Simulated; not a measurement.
# Stack of H-SiSi-H chair under honeycomb SnS, unshifted in a perpendicular field, part 2 of 4

What dipole does a perpendicular field induce in the stack of H-SiSi-H chair under honeycomb SnS, unshifted, and does the gap follow? A positive field points along +c.

Plane-wave DFT, PBEsol-D3(BJ), built-in PAW.

So far. Step 2 (Relaxing the slab): The lattice constant a goes from 3.707 to 3.785 Å.

### 3. Atoms held, field 0

A sawtooth potential applies the field, turning back in the middle of the vacuum. With the dipole correction the typed value is the field outside the slab. The induced dipole is small, so the SCF threshold is tight.

The cell differs from the one that the last finished run ended in (c 39.180 → 25.106 Å).

input.yaml

```yaml
crystal:
  lattice:
    - [3.7848440044, 0.0, 0.0]
    - [-1.8924220022, 3.2777710572, 0.0]
    - [0.0, 0.0, 25.1055486443]
  atoms:
    - { symbol: H, position: [0.6666666667, 0.3333333333, 0.3584864895] }
    - { symbol: Si, position: [0.6666666667, 0.3333333333, 0.418394931] }
    - { symbol: Si, position: [0.3333333333, 0.6666666667, 0.4483159702] }
    - { symbol: H, position: [0.3333333333, 0.6666666667, 0.5081571902] }
    - { symbol: S, position: [0.6666666667, 0.3333333333, 0.5848560333] }
    - { symbol: Sn, position: [0.3333333333, 0.6666666667, 0.6415135105] }
kpoints:
  mp_grid: { grid: [18, 18, 1] }
  band_path:
    path: [[0, 0, 0], [0.5, 0, 0], [0.33333333, 0.33333333, 0], [0, 0, 0]]
    npoints: 16
hamiltonian:
  xc: pbesol
  dispersion: d3bj
scf:
  occupations: { method: fermi_dirac, width: 0.05 }
  convergence: { dr2_threshold: 1.0e-10 }
efield:
  axis: 3
  dipole_correction: true
  ramp_position: 0.97
  ramp_width: 0.06
  amplitude: 0
output:
  dos: { projected: true, e_range: [-6, 5] }
  bader: true
  write_potential: true
  write_density: true
  volumetric_format: npy
  elf: true
```

On the command line:

```bash
$ dft run input.yaml --threads 2 --pin off --max-ram 3072MiB --backend cpu --events-out ev --progress --plain --runs-dir out
```

Numbers of over 12 decimals in the logs are rounded to 6 here.

The program printed:

```text
[...]
Crystal: 6 atoms, lattice volume = 311.456 Å³
Basis set: ecut = 420 eV, 6095 PW (Γ)
Bands: 21, of which v1, the nominal top of the filled ones, is band 15 counted from 1 (14 counted from 0)
Symmetry: 6 space group operations
[...]
k-points: 37 of 324 (time reversal used)
[...]
SCF iter   1: F=—  HF=-8110.002647 eV  |F-HF|=—  |Δ(HF+E_count)|=         —  Δρ=3.64e-3  dr2=1.44e-1  ethr=1.77e-3  p=0.035 e·Å  D=2.01e-2 V/Å  ΔV_dip=-0.50 eV  dr2_dipole=5.86e-4  V_vac-E_F(+/−)=3.73/4.23 eV  ⟨swp⟩=8.7  Hψ=5182  notcnv=0
efield: sawtooth ramp at fractional position 0.9700 (set: `efield.ramp_position`, or a place that a band, a saddle search or an elastic batch's reference lends), width 0.0600; the density the first Hamiltonian is built on has a dipole p = 0.035 e·Å; the dipole correction subtracts the counter field D = 2.01e-2 V/Å, which shifts the + side's vacuum level by -0.50 eV against the − side's; the planar-averaged density in the ramp window peaks in size at 8.9e-6 e/Å³
[...]
SCF iter   2: F=—  HF=-8110.020953 eV  |F-HF|=—  |Δ(HF+E_count)|=   1.83e-2  Δρ=4.02e-3  dr2=3.38e-1  ethr=4.80e-4  p=0.057 e·Å  D=3.31e-2 V/Å  ΔV_dip=-0.83 eV  dr2_dipole=5.08e-3  V_vac-E_F(+/−)=4.03/4.86 eV  ⟨swp⟩=3.9  Hψ=1956  notcnv=0  defer=39  recentre
[...]
SCF iter  12: F=-8109.969483 eV  HF=-8109.969483 eV  |F-HF|=3.64e-12  |Δ(HF+E_count)|=  1.82e-12  Δρ=3.16e-8  dr2=5.75e-12  ethr=1.00e-12  p=0.064 e·Å  D=3.72e-2 V/Å  ΔV_dip=-0.93 eV  dr2_dipole=9.21e-15  V_vac-E_F(+/−)=3.72/4.65 eV  ⟨swp⟩=1.0  Hψ=1802  notcnv=0
SCF 1 converged in 12 iterations: F = -8109.969483 eV  dr2 = 5.75e-12
[...]
NSCF: frozen V_eff on 49 k-points
efield: sawtooth ramp at fractional position 0.9700 (kept from the solve that this one continues, or follows in the run), width 0.0600; the density the first Hamiltonian is built on has a dipole p = 0.064 e·Å; the dipole correction subtracts the counter field D = 3.72e-2 V/Å, which shifts the + side's vacuum level by -0.93 eV against the − side's; the planar-averaged density in the ramp window peaks in size at 1.7e-7 e/Å³
[...]
SCF converged after 12 iterations
Free energy (F): -8109.969483 eV
[...]
Internal energy: -8109.969424 eV  (E = F + TS)
E sigma→0 (E₀):  -8109.969454 eV
Entropy (-TS):   -0.000059 eV (-0.010 meV/atom)
Fermi energy:    -0.728189 eV
Dipole field:    D = 0.037226 V/Å  (p = 0.064074 e·Å, saw-weighted, corrected)
Work function:   Φ+ = 3.7153 eV   Φ− = 4.6498 eV
Levels:          The Fermi level and band energies are counted from a zero that moves with the ramp; work functions are not
[...]
--- Band table (eV; the first three rows and the last of 37) ---
  k-point 0: bands = [... 11 lower, -3.2788, -2.3795, -1.0100, -1.0100, -0.0696, 1.4459, 2.5858, 2.5858, ... 2 higher]
  k-point 1: bands = [... 11 lower, -3.3182, -2.3904, -1.3267, -1.0894, 0.0846, 1.6623, 2.4218, 2.6238, ... 2 higher]
  k-point 2: bands = [... 11 lower, -3.4278, -2.4561, -1.9769, -1.2941, 0.4097, 1.8870, 2.0784, 2.7141, ... 2 higher]
  k-point 36: bands = [... 11 lower, -4.7111, -4.4342, -4.1112, -2.8253, -0.1554, 1.5114, 2.6059, 2.9254, ... 2 higher]
--- Bader charges: 6 sites ---
  site symbol  charge [e]  shift [e]
     0      H     -0.6073     0.0036
     1     Si      0.6057     0.0032
     2     Si      0.6084     0.0042
     3      H     -0.6058     0.0038
     4      S     -0.7983     0.0010
     5     Sn      0.7972     0.0010
  estimated error of the sums over rays = 3.0e-4 e
```

Elapsed: 7.4 min, on 2 threads of AMD EPYC 7R43, shared host; peak memory 0.66 GiB.

In the SCF lines HF is the Harris–Foulkes energy and dr2 the Hartree energy of the density residual, in eV; the loop may stop once dr2 is under the threshold and the program's other checks hold. Hψ counts applications of the Hamiltonian.

Numbers from this step:

```
dipole along the normal            : 0.06407 e·Å
gap along the path                 : 0.6320 eV
smallest direct gap along the path : 0.9404 eV
step between the vacuum levels     : -0.9346 eV
ionisation energy, upper face      : 3.997 eV
electron affinity, upper face      : 3.365 eV
ionisation energy, lower face      : 4.932 eV
gap, the smaller of path and mesh  : 0.6320 eV
```

Running mean over a fixed 2.7 Å (it still follows the layers) of the planar mean; the ramp of the sawtooth is left out. Table of electron's electrostatic potential energy less the Fermi level by z:

z (Å), electron's electrostatic potential energy less the Fermi level (eV) and a bar from the least value:
```
      3.5       4.65 ##############################
      4.0       4.65 ##############################
      4.5       4.65 ##############################
      5.0       4.65 ##############################
      5.5       4.65 ##############################
      6.0       4.65 ##############################
      6.5       4.64 ##############################
      7.0       4.60 ##############################
      7.5       4.42 #############################
      8.0       3.97 ############################
      8.5       3.36 ##########################
      9.0       1.58 #####################
      9.5      -1.25 ##############
     10.0      -4.14 #####
     10.5      -5.78 #
     11.0      -6.09 
     11.5      -5.18 ###
     12.0      -2.87 #########
     12.5      -0.06 #################
     13.0       1.33 #####################
     13.5       0.56 ###################
     14.0      -1.10 ##############
     14.5      -2.59 ##########
     15.0      -3.74 #######
     15.5      -4.53 ####
     16.0      -3.78 ######
     16.5      -2.09 ###########
     17.0      -0.33 ################
     17.5       0.94 ####################
     18.0       2.22 #######################
     18.5       3.25 ##########################
     19.0       3.59 ###########################
     19.5       3.68 ###########################
     20.0       3.71 ###########################
     20.5       3.71 ###########################
     21.0       3.71 ###########################
     21.5       3.72 ###########################
     22.0       3.72 ###########################
```

The density of states has structure finer than the step of the table below, so its rows give means over 0.25 eV, whole bins alone (the curve runs from -6 to 2.35 eV). Peaks (eV: height): -4.760: 9.26, -3.990: 4.75, -3.740: 10.6, -3.350: 8.52, -2.910: 6.08, -2.110: 7.39, 2.240: 8.44.

Density of states against energy, zero at the Fermi level of the run, which the smearing sets inside the gap; means over each step:

energy (eV), density of states (states/eV a cell) and a bar:
```
    -5.50        0.0 
    -5.25        0.4 ##
    -5.00        0.7 ####
    -4.75        4.2 ##########################
    -4.50        1.5 #########
    -4.25        2.7 #################
    -4.00        2.7 ################
    -3.75        4.6 #############################
    -3.50        4.4 ###########################
    -3.25        4.9 ##############################
    -3.00        4.6 ############################
    -2.75        2.3 ##############
    -2.50        1.3 ########
    -2.25        3.0 ###################
    -2.00        4.4 ###########################
    -1.75        3.1 ###################
    -1.50        1.1 #######
    -1.25        0.7 ####
    -1.00        0.5 ###
    -0.75        0.5 ###
    -0.50        0.4 ##
    -0.25        0.1 #
     0.00        0.0 
     0.25        0.1 #
     0.50        1.5 #########
     0.75        2.7 #################
     1.00        1.7 ##########
     1.25        1.7 ##########
     1.50        0.3 ##
     1.75        0.3 ##
     2.00        0.9 #####
```

Projected DOS per atom over height of the atomic layer and energy from the Fermi level. Layers: H Si Si H S Sn from below.

Ten even steps from '0' (0.00 states/eV) to '9' (1.66 states/eV), each cell a mean:
```
022013
000000
000013
000036
000048
000001
000000
011000
011000
011000
023042
033088
022022
133151
365351
265193
143052
011072
011094
000021
000000
000000
```
Columns: height of the atomic layer (Å) from 9 to 16.1 (not evenly spaced); rows upwards: energy from the Fermi level (eV) from -5.96 to 2.32.

Electronic bands along the path, in eV, zero at the Fermi level of the run, which the smearing sets inside the gap:

```
  point  band 12  band 13  band 14  band 15  band 16  band 17  band 18  band 19
      Γ    -2.55    -1.65    -0.28    -0.28     0.66     2.17     3.31     3.31
halfway    -3.13    -2.88    -1.78    -1.23     0.96     2.20     2.61     3.60
      M    -3.59    -3.36    -2.36    -1.83     0.35     1.73     2.32     3.13
halfway    -3.73    -3.41    -2.94    -2.20     0.73     2.42     2.87     3.46
      K    -3.98    -3.71    -3.38    -2.10     0.57     2.24     3.33     3.65
halfway    -3.35    -2.97    -2.02    -1.82     1.34     2.77     2.87     3.40
      Γ    -2.55    -1.65    -0.28    -0.28     0.66     2.17     3.31     3.31
```

ELF in the ca plane at fractional y = 0.333, with atoms of H and Si and S within 0.2 Å of it. It is the smooth field of the valence electrons, not physical close to the nuclei.

Ten even steps from '0' (0.00 × 1e-1) to '9' (9.99 × 1e-1), each cell a mean:
```
00000000000000013688764578863100267887532332
00000000000000148999997446752001588778641110
00000000000000279999998433442002798326741000
00000000000000379999998432442002797226741000
00000000000000158999997446752001688768642100
00000000000000014788865578863100267887532222
00000000000000000123222578753210024554323455
00000000000000000000001356643342000122223466
00000000000000000000001356543342000111223567
00000000000000000012112578753210013443223455
```
Columns run along c (16.0 Å, from fractional 0.07 to 0.71 of the cell), rows up along a (3.8 Å). Atoms in or near the plane, at fractional coordinates: H at (0.36, 0.67), Si at (0.42, 0.67), S at (0.58, 0.67).

Valence density in the ca plane at fractional y = 0.333, with atoms of H and Si and S within 0.2 Å of it. It is the smooth field of the valence electrons, not physical close to the nuclei.

Values in units of 1e-1 e/Å³, 6 rows by 16 columns, each cell a mean:
```
0.1 1.2 2.5 4.0 1.6 0.4 2.4 7.0 3.0 0.8 0.2 0.0 0.0 0.0 0.0 0.0
0.2 6.6 5.7 2.2 1.6 0.4 5.9 8.1 4.8 0.5 0.1 0.0 0.0 0.0 0.0 0.0
0.2 4.5 4.7 3.0 1.6 0.4 5.0 9.2 4.4 0.6 0.1 0.0 0.0 0.0 0.0 0.0
0.1 0.6 1.8 3.7 1.6 0.4 1.5 4.6 2.6 1.1 0.2 0.0 0.0 0.0 0.0 0.0
0.0 0.1 0.7 2.4 1.6 0.6 0.4 1.1 2.5 2.0 0.3 0.0 0.0 0.0 0.0 0.0
0.0 0.2 0.8 2.6 1.6 0.5 0.5 1.5 2.4 1.7 0.3 0.0 0.0 0.0 0.0 0.0
```
Columns run along c (16.0 Å, from fractional 0.29 to 0.93 of the cell), rows up along a (3.8 Å). Atoms in or near the plane, at fractional coordinates: H at (0.36, 0.67), Si at (0.42, 0.67), S at (0.58, 0.67).

Electrostatic potential energy in the ca plane at fractional y = 0.333, with atoms of H and Si and S within 0.2 Å of it. With pseudopotentials it is smooth inside the atoms' cores, unlike the true potential.

Ten even steps from '0' (-40 eV) to '9' (4 eV), each cell a mean:
```
99999999999999999999998767899999998778888999
99999999999999999999886212689999984114899999
99999999999999999996254000379999961101799999
99999999999999999995154000379999961111799999
99999999999999999998886201689999984114899999
99999999999999999999998766899999998667888999
99999999999999999999999988889999999988878899
99999999999999999999999998889999999998767889
99999999999999999999999998889999999998767889
99999999999999999999999988889999999998877899
```
Columns run along c (16.0 Å, from fractional 0.07 to 0.71 of the cell; values clipped at the 3rd and 97th percentile), rows up along a (3.8 Å). Atoms in or near the plane, at fractional coordinates: H at (0.36, 0.67), Si at (0.42, 0.67), S at (0.58, 0.67).

The gap is 0.63 eV, with the valence edge 4.00 eV and the conduction edge 3.37 eV under the upper vacuum level.

### 4. Atoms held, field 0.1 V/Å

input.yaml, as its differences from that of step 3:

```diff
@@ -28,6 +28,4 @@
   ramp_width: 0.06
-  amplitude: 0
+  amplitude: 0.1
 output:
-  dos: { projected: true, e_range: [-6, 5] }
-  bader: true
   write_potential: true
@@ -35,2 +33 @@
   volumetric_format: npy
-  elf: true
```

The program printed:

```text
[...]
Crystal: 6 atoms, lattice volume = 311.456 Å³
Basis set: ecut = 420 eV, 6095 PW (Γ)
Bands: 21, of which v1, the nominal top of the filled ones, is band 15 counted from 1 (14 counted from 0)
Symmetry: 6 space group operations
[...]
k-points: 37 of 324 (time reversal used)
[...]
k-point 0: bands = [... 11 lower, -3.1783, -2.2882, -1.0082, -1.0082, 0.0415, 1.4501, 2.6860, 2.6860, ... 2 higher]
  k-point 1: bands = [... 11 lower, -3.2177, -2.2994, -1.3241, -1.0875, 0.1967, 1.6666, 2.5237, 2.7265, ... 2 higher]
  k-point 2: bands = [... 11 lower, -3.3273, -2.3766, -1.9610, -1.2923, 0.5243, 1.8961, 2.1768, 2.8186, ... 2 higher]
  k-point 36: bands = [... 11 lower, -4.6432, -4.4091, -4.1068, -2.7263, -0.0490, 1.6198, 2.6102, 3.0227, ... 2 higher]
[key lines of the parts left out:]
SCF converged after 13 iterations
Free energy (F): -8109.978505 eV
Fermi energy:    -0.675374 eV
Dipole field:    D = 0.067593 V/Å  (p = 0.116341 e·Å, saw-weighted, corrected)
```

It took 68 s on 2 threads; peak memory 0.65 GiB.

The dipole is 0.116 e·Å, 0.0523 e·Å from its value without field, and the gap 0.734 eV.

### 5. Single point, field -0.1 V/Å

input.yaml, as its differences from that of step 4:

```diff
@@ -28,3 +28,3 @@
   ramp_width: 0.06
-  amplitude: 0.1
+  amplitude: -0.1
 output:
```

The program printed:

```text
[...]
Crystal: 6 atoms, lattice volume = 311.456 Å³
Basis set: ecut = 420 eV, 6095 PW (Γ)
Bands: 21, of which v1, the nominal top of the filled ones, is band 15 counted from 1 (14 counted from 0)
Symmetry: 6 space group operations
[...]
k-points: 37 of 324 (time reversal used)
[...]
k-point 0: bands = [... 11 lower, -3.3798, -2.4702, -1.0138, -1.0138, -0.1820, 1.4391, 2.3586, 2.4833, ... 2 higher]
  k-point 1: bands = [... 11 lower, -3.4192, -2.4807, -1.3313, -1.0932, -0.0289, 1.6548, 2.3168, 2.4098, ... 2 higher]
  k-point 2: bands = [... 11 lower, -3.5288, -2.5389, -1.9905, -1.2980, 0.2934, 1.8640, 1.9883, 2.5449, ... 2 higher]
  k-point 36: bands = [... 11 lower, -4.7151, -4.4619, -4.1121, -2.9238, -0.2623, 1.4019, 2.5994, 2.8204, ... 2 higher]
[key lines of the parts left out:]
SCF converged after 13 iterations
Free energy (F): -8109.965697 eV
Fermi energy:    -0.782394 eV
Dipole field:    D = 0.006740 V/Å  (p = 0.011601 e·Å, saw-weighted, corrected)
```

Wall time 71 s (2 threads); peak memory 0.65 GiB; 77 s of CPU time.

The dipole is 0.0116 e·Å, -0.0525 e·Å from its value without field, and the gap 0.532 eV.

### 6. Atoms held, field 0.5 V/Å

input.yaml, as its differences from that of step 5:

```diff
@@ -28,3 +28,3 @@
   ramp_width: 0.06
-  amplitude: -0.1
+  amplitude: 0.5
 output:
```

The program printed:

```text
[...]
Crystal: 6 atoms, lattice volume = 311.456 Å³
Basis set: ecut = 420 eV, 6095 PW (Γ)
Bands: 21, of which v1, the nominal top of the filled ones, is band 15 counted from 1 (14 counted from 0)
Symmetry: 6 space group operations
[...]
k-points: 37 of 324 (time reversal used)
[...]
k-point 0: bands = [... 11 lower, -2.7854, -1.9221, -1.0142, -1.0142, 0.4685, 1.4522, 1.8417, 2.8293, ... 2 higher]
  k-point 1: bands = [... 11 lower, -2.8248, -1.9360, -1.3244, -1.0936, 0.6269, 1.6608, 1.8913, 2.7638, ... 2 higher]
  k-point 2: bands = [... 11 lower, -2.9344, -2.1532, -1.8134, -1.2983, 0.9620, 1.8679, 2.0355, 2.5658, ... 2 higher]
  k-point 36: bands = [... 11 lower, -4.4448, -4.3283, -3.9945, -2.3311, 0.3661, 2.0334, 2.6089, 3.2266, ... 2 higher]
[key lines of the parts left out:]
SCF converged after 12 iterations
Free energy (F): -8110.066698 eV
Fermi energy:    -0.477400 eV
Dipole field:    D = 0.188512 V/Å  (p = 0.324469 e·Å, saw-weighted, corrected)
```

The job ended after 63 s (2 threads; peak memory 0.64 GiB).

The dipole is 0.324 e·Å, 0.260 e·Å from its value without field, and the gap 1.141 eV.

### 7. Single point, field -0.3 V/Å

input.yaml, as its differences from that of step 6:

```diff
@@ -28,4 +28,6 @@
   ramp_width: 0.06
-  amplitude: 0.5
+  amplitude: -0.3
 output:
+  dos: { projected: true, e_range: [-6, 5] }
+  bader: true
   write_potential: true
@@ -33 +35,2 @@
   volumetric_format: npy
+  elf: true
```

The program printed:

```text
[...]
Crystal: 6 atoms, lattice volume = 311.456 Å³
Basis set: ecut = 420 eV, 6095 PW (Γ)
Bands: 21, of which v1, the nominal top of the filled ones, is band 15 counted from 1 (14 counted from 0)
Symmetry: 6 space group operations
[...]
k-points: 37 of 324 (time reversal used)
[...]
k-point 36: bands = [... 11 lower, -4.7339, -4.5275, -4.1141, -3.1158, -0.4736, 1.1837, 2.5758, 2.6019, ... 2 higher]
--- Bader charges: 6 sites ---
  site symbol  charge [e]  shift [e]
     0      H     -0.5950     0.0036
     1     Si      0.6289     0.0064
     2     Si      0.5863     0.0010
     3      H     -0.6121     0.0038
     4      S     -0.7858     0.0010
     5     Sn      0.7776     0.0010
  estimated error of the sums over rays = 3.2e-4 e
[key lines of the parts left out:]
SCF converged after 14 iterations
Free energy (F): -8109.973963 eV
Fermi energy:    -0.895839 eV
Dipole field:    D = -0.055001 V/Å  (p = -0.094669 e·Å, saw-weighted, corrected)
```

Wall time 2.9 min (2 threads); peak memory 0.65 GiB; 3.4 min of CPU time.

The dipole is -0.0947 e·Å, -0.159 e·Å from its value without field, and the gap 0.345 eV.

(Continued in part 3 of 4.)

[Logs are printed without paths, hosts, clocks, repeated set-up lines and the standing remarks that a program may print on its own settings, such as how far it seeks lower states.]

[Hosts, paths, dates, database ids (printed as entryN), source tags and the programs' standing remarks are cut or masked in the printed files.]

[Maps of the electrostatic potential energy from the program leave out the sawtooth potential of an applied field or a dipole correction, so their vacuum need not be flat; planar profiles and work functions include it.]

[The density of states shown here was stored with 400 of the rows of the run's finer table, so its peaks can read low, often by over a quarter, or be missed, and its means over a window can be off by a tenth or more.]
